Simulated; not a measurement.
Entries from a set of simulations; values are calculated unless marked as measured.

```cif
data_ta
_symmetry_space_group_name_H-M 'P 1'
_symmetry_Int_Tables_number 1
_cell_length_a 6.6200
_cell_length_b 3.3100
_cell_length_c 23.6200
_cell_angle_alpha 90.000
_cell_angle_beta 90.000
_cell_angle_gamma 90.000
_cell_volume 517.57
loop_
_atom_site_label
_atom_site_type_symbol
_atom_site_fract_x
_atom_site_fract_y
_atom_site_fract_z
_atom_site_occupancy
Ta1 Ta 0.00000 0.00000 0.35986 1
Ta2 Ta 0.50000 0.00000 0.35986 1
Ta3 Ta 0.25000 0.50000 0.42993 1
Ta4 Ta 0.75000 0.50000 0.42993 1
Ta5 Ta 0.00000 0.00000 0.49866 1
Ta6 Ta 0.50000 0.00000 0.50010 1
Ta7 Ta 0.24396 0.50000 0.57018 1
Ta8 Ta 0.75604 0.50000 0.57018 1
Ta9 Ta 0.00000 0.00000 0.62945 1
_calc_subject 'Simulated STM of Ta(100)-(2x1) missing row'
_calc_method 'plane-wave DFT, PBE, built-in PAW; Tersoff-Hamann images (and 4 further levels or steps)'
_calc_program 'unnamed code'
_calc_settings_of_one_run 'cutoff 420 eV, 10×18×1 k-mesh, Fermi-Dirac occupations, smearing width 0.05 eV, surface Ta(100)-(2x1) missing row, biases (-0.1, -0.5, -1, 0.1, 0.5, 1) V, heights (3.5) Å'
_calc_cost '6 runs, 2.7 min in all on 4 threads of AMD EPYC 9R45, shared host (the runs of this entry)'
_calc_notes 'The program’s warnings: xc potential rough in thin density. Windows of 0.1 eV or less hold few states of the mesh, so their images are sensitive to sampling. The in-plane cell was held at the value typed in, not relaxed. Spin-orbit coupling is left out, which matters for the bands of elements this heavy.'
_calc_work_function '3.60 eV'
_calc_filled_states_sample_bias_minus_0p1_v_setpoint_the_mean_density_at_3p5_a 'corrugation 1.7 Å, highest 1.7 Å off the nearest upper atom (Ta)'
_calc_filled_states_sample_bias_minus_0p5_v_setpoint_the_mean_density_at_3p5_a 'corrugation 1.8 Å, highest 1.7 Å off the nearest upper atom (Ta)'
_calc_filled_states_sample_bias_minus_1_v_setpoint_the_mean_density_at_3p5_a 'corrugation 1.4 Å, highest 1.7 Å off the nearest upper atom (Ta)'
_calc_empty_states_sample_bias_plus_0p1_v_setpoint_the_mean_density_at_3p5_a 'corrugation 1.4 Å, highest 1.7 Å off the nearest upper atom (Ta)'
_calc_empty_states_sample_bias_plus_0p5_v_setpoint_the_mean_density_at_3p5_a 'corrugation 1.2 Å, highest 1.7 Å off the nearest upper atom (Ta)'
_calc_empty_states_sample_bias_plus_1_v_setpoint_the_mean_density_at_3p5_a 'corrugation 1.2 Å, highest 1.7 Å off the nearest upper atom (Ta)'
```

[Logs are printed without paths, hosts, clocks, repeated set-up lines and the standing remarks that a program may print on its own settings, such as how far it seeks lower states.]

[Hosts, paths, dates, database ids (printed as entryN), source tags and the programs' standing remarks are cut or masked in the printed files.]
